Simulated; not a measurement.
# Carriers in GaAs, part 2 of 3

How do electrons and holes move in GaAs? Find the band edges, their curvature and the transport coefficients against doping.

DFT r2SCAN, scalar-relativistic, plane waves, PAW; PAW set soft_1.

So far, gap on the ground-state mesh (eV): step 2 (a first look on a coarse mesh) 1.02; step 3 (relaxing cell and atoms, k-mesh 8×8×8, smearing width 0.02 eV) 0.970. The relaxed cell has a = 5.665 Å (conventional setting).

**5. Band mesh and path**

A mesh of 18×18×18 points at fixed density shows where the extrema lie and feeds the interpolation.

File input.yaml:

```yaml
crystal:
  lattice:
    - [0.0, 2.8326378065, 2.8326378065]
    - [2.8326378065, 0.0, 2.8326378065]
    - [2.8326378065, 2.8326378065, 0.0]
  atoms:
    - { symbol: As, position: [0.0, 0.0, 0.0] }
    - { symbol: Ga, position: [0.25, 0.25, 0.25] }
kpoints:
  mp_grid: { grid: [8, 8, 8] }
  band_path:
    path:
      - [[0.0, 0.0, 0.0], [-0.5, -0.5, 0.0], [-0.375, -0.375, 0.25]]
      - [[-0.375, 0.0, 0.375], [0.0, 0.0, 0.0], [0.0, 0.0, 0.5], [-0.5, -0.25, 0.25], [-0.5, -0.5, 0.0]]
    npoints: 8
hamiltonian:
  xc: r2scan
  pseudopotentials: { kind: paw, paw: { folder: soft_1 } }
scf:
  occupations: { method: gaussian, width: 0.01 }
  n_extra_bands: 8
output:
  eigenvalues: true
  boltztrap: { nscf_kmesh: [18, 18, 18] }
checkpoint:
  read: start.run
  write: ck
  compress: false
  write_wavefunctions: false
  write_every: 100000
```

The run is started by

```
$ dft run input.yaml --threads 4 --pin off --max-ram 9216MiB --backend cpu --events-out ev --progress --plain --runs-dir out
```

Numbers of over 12 decimals in the logs are rounded to 6 here.

The program printed:

```text
[...]
Crystal: 2 atoms, lattice volume = 45.457 Å³
Basis set: ecut = 500 eV, 1139 PW (Γ), exchange–correlation on 120×120×120 points (64 copies of the dense FFT grid, shifted against one another)
Bands: 22, of which v1, the nominal top of the filled ones, is band 14 counted from 1 (13 counted from 0)
Symmetry: 24 space group operations
[...]
k-points: 29 of 512 (time reversal used)
[...]
Stability of the state it starts from, as read at its close in the unpolarized treatment: not read negative (Ritz values of 1 − χ₀K, real part plus size of imaginary part, from 1.0 to 1.6, by its mixing steps under the symmetry group of the SCF that read it)
[...]
SCF iter   1: F=—  HF=-8655.770116 eV  |F-HF|=—  |Δ(HF+E_count)|=         —  Δρ=2.71e-7  dr2=2.64e-11  dr2_τ=1.80e-12  ethr=1.10e-7  ⟨swp⟩=3.0  Hψ=4850  notcnv=0
eigensolver tolerance schedule: the retry pair's looser diagonalisation over-reported the residual by 1167628.39 of it (diagonalisation noise at an unbounded share of the residual, at the tolerance the schedule requests for it); recorded, not acted on — ethr = c·dr2/N_el stays at c = 1.0e-1
[...]
SCF iter   2: F=-8655.770116 eV  HF=-8655.770116 eV  |F-HF|=2.91e-11  |Δ(HF+E_count)|=   2.05e-8  Δρ=2.18e-7  dr2=2.69e-11  dr2_τ=2.04e-12  ethr=1.00e-12  ⟨swp⟩=4.9  Hψ=2168  notcnv=0
SCF 1 converged in 2 iterations: F = -8655.770116 eV  dr2 = 2.69e-11
[...]
NSCF: frozen V_eff on 50 k-points
[...]
SCF converged after 2 iterations
Free energy (F): -8655.770116 eV
[...]
Internal energy: -8655.770116 eV  (E = F + TS)
E sigma→0 (E₀):  -8655.770116 eV
Fermi energy:    8.079517 eV
[...]
--- Band table (eV; the first three rows and the last of 29) ---
  k-point 0: bands = [... 10 lower, -5.5645, 7.5945, 7.5945, 7.5945, 8.5644, 11.6459, 11.6459, 11.6459, ... 4 higher]
  k-point 1: bands = [... 10 lower, -5.3735, 5.6878, 7.3546, 7.3546, 9.5535, 12.0043, 12.0043, 12.1603, ... 4 higher]
  k-point 2: bands = [... 10 lower, -4.8423, 3.4219, 6.9004, 6.9004, 9.4112, 12.5443, 12.5443, 14.0294, ... 4 higher]
  k-point 28: bands = [... 10 lower, -2.9085, 0.8395, 3.9840, 4.1918, 12.6010, 12.6619, 13.4952, 14.0880, ... 4 higher]
```

Run time: 8 s. Hardware: 4 threads of Arm Neoverse V2, shared host; peak memory 0.46 GiB; 29 s of CPU time.

Electronic bands along the path, in eV, zero at the Fermi level of the run; v1 is the highest filled band, c1 the lowest empty one:

```
    point     v3     v2     v1    c1    c2     c3     c4
        Γ  -0.48  -0.48  -0.48  0.48  3.57   3.57   3.57
  halfway  -4.59  -2.21  -2.21  1.80  3.17   6.57   6.57
        X  -7.44  -3.24  -3.24  1.29  1.48  10.35  10.35
  halfway  -7.38  -3.76  -3.13  1.48  2.41   9.34   9.54
        U  -7.24  -4.42  -2.81  1.80  4.54   8.04   8.10
jump to K  -7.24  -4.42  -2.81  1.80  4.54   8.04   8.10
  halfway  -5.09  -2.96  -1.18  2.57  4.68   4.69   5.59
        Γ  -0.48  -0.48  -0.48  0.48  3.57   3.57   3.57
  halfway  -4.66  -1.18  -1.18  1.33  4.46   4.46   5.95
        L  -7.26  -1.66  -1.66  0.87  4.51   4.51   7.81
  halfway  -7.09  -3.76  -2.47  2.90  4.06   6.30   7.72
        W  -7.24  -4.10  -3.89  4.52  4.58   5.42   6.01
  halfway  -7.34  -3.70  -3.60  2.40  2.60   8.22   8.42
        X  -7.44  -3.24  -3.24  1.29  1.48  10.35  10.35
```

The electronic bands as a text plot (rows in eV, shown from -7.4 to 3.6 only):

```
    3.3 |++  +++                      ++               +    +
    2.9 |  ++   ++      +                             +
    2.4 |  +++         +    +++++++                  +       +
    2.0 |     ++  +       ++       ++               +         ++
    1.5 |       ++++++++++               ++++                  ++
    1.0 | +        ++                +  +    +++++++
    0.6 |+                            ++
    0.1 |
   -0.3 |*                           ****
   -0.8 | *                      *****   ***
   -1.2 | ***                   *  ***  *   ***
   -1.7 |    *                **               ******
   -2.2 |     **            **   **      **       ** *
   -2.6 |  **   **        **       **               * *
   -3.1 |         ********      *                    * **       *
   -3.5 |    *        **      **           *          *  *   ***
   -4.0 |               *        **                    *  ***
   -4.5 |     **         *****              *           **
   -4.9 |                       *
   -5.4 |       **
   -5.8 |                     **             **
   -6.3 |         *                            *
   -6.7 |                   **
   -7.2 |          *********                    *****************
         Γ           X  U|K            Γ         L        W     X
```

The path shows a direct gap of 0.97 eV (valence top at Γ, conduction bottom at Γ).

**6. Search between mesh points**

An extremum need not lie on a mesh point. Small steps around each candidate give slope and curvature, and a Newton step moves towards the true extremum.

input.yaml, the sections that differ from step 5:

```yaml
kpoints:
  mp_grid: { grid: [8, 8, 8] }
output:
  eigenvalues: true
  eigenstates:
    kpoints:
      - [0.0, 0.444444444, 0.444444444]
      - [0.0, 0.468500706, 0.468500706]
      - [0.024056261, 0.444444444, 0.468500706]
      - [0.024056261, 0.468500706, 0.444444444]
      - [0.017010345, 0.46145479, 0.478465135]
      - [-0.017010345, 0.46145479, 0.444444444]
      - [0.017010345, 0.478465135, 0.46145479]
      - [-0.017010345, 0.444444444, 0.46145479]
      - [0.034020691, 0.46145479, 0.46145479]
      - [0.0, 0.427434099, 0.46145479]
      - [0.0, 0.420388183, 0.420388183]
      - [-0.024056261, 0.444444444, 0.420388183]
      - [-0.024056261, 0.420388183, 0.444444444]
      - [-0.017010345, 0.427434099, 0.410423754]
      - [0.017010345, 0.427434099, 0.444444444]
      - [-0.017010345, 0.410423754, 0.427434099]
      - [0.017010345, 0.444444444, 0.427434099]
      - [-0.034020691, 0.427434099, 0.427434099]
      - [0.0, 0.46145479, 0.427434099]
# crystal, hamiltonian, scf, checkpoint: as in step 5
```

The program printed:

```text
[...]
Crystal: 2 atoms, lattice volume = 45.457 Å³
Basis set: ecut = 500 eV, 1139 PW (Γ), exchange–correlation on 120×120×120 points (64 copies of the dense FFT grid, shifted against one another)
Bands: 22, of which v1, the nominal top of the filled ones, is band 14 counted from 1 (13 counted from 0)
Symmetry: 24 space group operations
[...]
k-points: 29 of 512 (time reversal used)
[...]
SCF iter   2: F=-8655.770116 eV  HF=-8655.770116 eV  |F-HF|=2.91e-11  |Δ(HF+E_count)|=   2.05e-8  Δρ=2.18e-7  dr2=2.69e-11  dr2_τ=2.04e-12  ethr=1.00e-12  ⟨swp⟩=4.9  Hψ=2168  notcnv=0
SCF 1 converged in 2 iterations: F = -8655.770116 eV  dr2 = 2.69e-11
[...]
SCF converged after 2 iterations
Free energy (F): -8655.770116 eV
[...]
Internal energy: -8655.770116 eV  (E = F + TS)
E sigma→0 (E₀):  -8655.770116 eV
Fermi energy:    8.079517 eV
[...]
--- Band table (eV; the first three rows and the last of 29) ---
  k-point 0: bands = [... 10 lower, -5.5645, 7.5945, 7.5945, 7.5945, 8.5644, 11.6459, 11.6459, 11.6459, ... 4 higher]
  k-point 1: bands = [... 10 lower, -5.3735, 5.6878, 7.3546, 7.3546, 9.5535, 12.0043, 12.0043, 12.1603, ... 4 higher]
  k-point 2: bands = [... 10 lower, -4.8423, 3.4219, 6.9004, 6.9004, 9.4112, 12.5443, 12.5443, 14.0294, ... 4 higher]
  k-point 28: bands = [... 10 lower, -2.9085, 0.8395, 3.9840, 4.1918, 12.6010, 12.6619, 13.4952, 14.0880, ... 4 higher]
```

Elapsed: 2.5 s, on 4 threads; peak memory 0.43 GiB.

**7. Locating the extrema**

input.yaml, the sections that differ from step 6:

```yaml
output:
  eigenvalues: true
  eigenstates:
    kpoints:
      - [0.0, 0.425225051, 0.425225051]
      - [0.0, 0.433243805, 0.433243805]
      - [0.008018754, 0.425225051, 0.433243805]
      - [0.008018754, 0.433243805, 0.425225051]
      - [0.005670115, 0.430895166, 0.436565281]
      - [-0.005670115, 0.430895166, 0.425225051]
      - [0.005670115, 0.436565281, 0.430895166]
      - [-0.005670115, 0.425225051, 0.430895166]
      - [0.01134023, 0.430895166, 0.430895166]
      - [0.0, 0.419554936, 0.430895166]
      - [0.0, 0.417206297, 0.417206297]
      - [-0.008018754, 0.425225051, 0.417206297]
      - [-0.008018754, 0.417206297, 0.425225051]
      - [-0.005670115, 0.419554936, 0.413884821]
      - [0.005670115, 0.419554936, 0.425225051]
      - [-0.005670115, 0.413884821, 0.419554936]
      - [0.005670115, 0.425225051, 0.419554936]
      - [-0.01134023, 0.419554936, 0.419554936]
      - [0.0, 0.430895166, 0.419554936]
# crystal, kpoints, hamiltonian, scf, checkpoint: as in step 6
```

The program printed:

```text
[...]
Crystal: 2 atoms, lattice volume = 45.457 Å³
Basis set: ecut = 500 eV, 1139 PW (Γ), exchange–correlation on 120×120×120 points (64 copies of the dense FFT grid, shifted against one another)
Bands: 22, of which v1, the nominal top of the filled ones, is band 14 counted from 1 (13 counted from 0)
Symmetry: 24 space group operations
[...]
k-points: 29 of 512 (time reversal used)
[...]
--- Band table (eV; the first three rows and the last of 29) ---
  k-point 0: bands = [... 10 lower, -5.5645, 7.5945, 7.5945, 7.5945, 8.5644, 11.6459, 11.6459, 11.6459, ... 4 higher]
  k-point 1: bands = [... 10 lower, -5.3735, 5.6878, 7.3546, 7.3546, 9.5535, 12.0043, 12.0043, 12.1603, ... 4 higher]
  k-point 2: bands = [... 10 lower, -4.8423, 3.4219, 6.9004, 6.9004, 9.4112, 12.5443, 12.5443, 14.0294, ... 4 higher]
  k-point 28: bands = [... 10 lower, -2.9085, 0.8395, 3.9840, 4.1918, 12.6010, 12.6619, 13.4952, 14.0880, ... 4 higher]
[key lines of the parts left out:]
SCF converged after 2 iterations
Free energy (F): -8655.770116 eV
Fermi energy:    8.079517 eV
```

Elapsed: 2.5 s, on 4 threads; peak memory 0.43 GiB.

**8. Curvature at the band edges**

The curvature is taken from levels at small steps around each extremum, in 13 directions and at two step lengths.

input.yaml, the sections that differ from step 7:

```yaml
output:
  eigenvalues: true
  eigenstates:
    kpoints:
      - [0.0, 0.0, 0.0]
      - [0.0, 0.003606626, 0.003606626]
      - [0.003606626, 0.0, 0.003606626]
      - [0.003606626, 0.003606626, 0.0]
      - [0.00255027, 0.00255027, 0.00510054]
      - [-0.00255027, 0.00255027, 0.0]
      - [0.00255027, 0.00510054, 0.00255027]
      - [-0.00255027, 0.0, 0.00255027]
      [... 204 more points cut here ...]
# crystal, kpoints, hamiltonian, scf, checkpoint: as in step 7
```

The program printed:

```text
[...]
Crystal: 2 atoms, lattice volume = 45.457 Å³
Basis set: ecut = 500 eV, 1139 PW (Γ), exchange–correlation on 120×120×120 points (64 copies of the dense FFT grid, shifted against one another)
Bands: 22, of which v1, the nominal top of the filled ones, is band 14 counted from 1 (13 counted from 0)
Symmetry: 24 space group operations
[...]
k-points: 29 of 512 (time reversal used)
[...]
SCF iter   2: F=-8655.770116 eV  HF=-8655.770116 eV  |F-HF|=2.91e-11  |Δ(HF+E_count)|=   2.05e-8  Δρ=2.18e-7  dr2=2.69e-11  dr2_τ=2.04e-12  ethr=1.00e-12  ⟨swp⟩=4.9  Hψ=2168  notcnv=0
SCF 1 converged in 2 iterations: F = -8655.770116 eV  dr2 = 2.69e-11
[...]
SCF converged after 2 iterations
Free energy (F): -8655.770116 eV
[...]
Internal energy: -8655.770116 eV  (E = F + TS)
E sigma→0 (E₀):  -8655.770116 eV
Fermi energy:    8.079517 eV
[...]
--- Band table (eV; the first three rows and the last of 29) ---
  k-point 0: bands = [... 10 lower, -5.5645, 7.5945, 7.5945, 7.5945, 8.5644, 11.6459, 11.6459, 11.6459, ... 4 higher]
  k-point 1: bands = [... 10 lower, -5.3735, 5.6878, 7.3546, 7.3546, 9.5535, 12.0043, 12.0043, 12.1603, ... 4 higher]
  k-point 2: bands = [... 10 lower, -4.8423, 3.4219, 6.9004, 6.9004, 9.4112, 12.5443, 12.5443, 14.0294, ... 4 higher]
  k-point 28: bands = [... 10 lower, -2.9085, 0.8395, 3.9840, 4.1918, 12.6010, 12.6619, 13.4952, 14.0880, ... 4 higher]
```

Wall time 8.5 s (4 threads); peak memory 0.47 GiB; 29 s of CPU time.

Numbers from this step:

```yaml
gap: 0.9699 eV
least_direct_gap_at_the_extrema: 0.9699 eV
```

Principal masses from central differences at 0.008 and 0.03 1/Å; none where several bands meet, where no mass tensor could be fitted or where the gap at the point is too small for a parabola. Band extrema:

```
      band     point  k1      k2      k3  valleys in the zone  degeneracy  E - E_VBM (eV)  direct gap there (eV)  m1 (m_e)  m2 (m_e)  m3 (m_e)  DOS mass of one valley (m_e)  conductivity mass (m_e)  non-parabolicity (1/eV)
conduction         Γ   0       0       0                    1           1          0.9699                 0.9699    0.0512    0.0512    0.0512                        0.0512                   0.0512                      1.1
conduction         L   0       0    -0.5                    4           1           1.359                  2.534     0.109     0.109      1.72                         0.274                    0.159                     0.31
conduction  Γ-X 0.85   0  0.4245  0.4245                    6           1           1.717                  4.371     0.215     0.215      1.01                          0.36                    0.291                        -
   valence         Γ   0       0       0                    1           3               0                 0.9699         -         -         -                             -                        -                        -
```

Cartesian directions of the cell. Directional masses, by row:

```
      band     point  branch from the edge  offset from the edge (eV)  m along 100 (m_e)  m along 010 (m_e)  m along 001 (m_e)  m along 110 (m_e)  m along 101 (m_e)  m along 011 (m_e)  m along 111 (m_e)
conduction         Γ                     1                          0             0.0511             0.0511             0.0511             0.0512             0.0512             0.0512             0.0512
conduction         L                     1                          0              0.159              0.159              0.159              0.291              0.109              0.109              0.122
conduction  Γ-X 0.85                     1                          0               1.02              0.215              0.215              0.354              0.354              0.215              0.291
   valence         Γ                     1                          0              0.341              0.341              0.341               2.34               2.34               2.34              0.794
   valence         Γ                     2                          0              0.341              0.341              0.341              0.341              0.341              0.341              0.794
   valence         Γ                     3                          0             0.0507             0.0507             0.0507              0.045              0.045              0.045             0.0434
```

Band alignment, in eV, zero at the valence-band maximum:

```
                     energy (eV)
       conduction Γ         0.97
       conduction L         1.36
conduction Γ-X 0.85         1.72
          valence Γ         0.00
          valence Γ         0.00
          valence Γ         0.00
```

The refined gap is 0.970 eV, within a few meV of the value on the ground-state mesh. The valence top is threefold here, which spin–orbit coupling would split.

[end of part 2 of 3]

[Launcher and loader lines and one remark on files are left out of these logs.]

[Logs are printed without paths, hosts, clocks, repeated set-up lines and the standing remarks that a program may print on its own settings, such as how far it seeks lower states.]

[Hosts, paths, dates, database ids (printed as entryN), source tags and the programs' standing remarks are cut or masked in the printed files.]
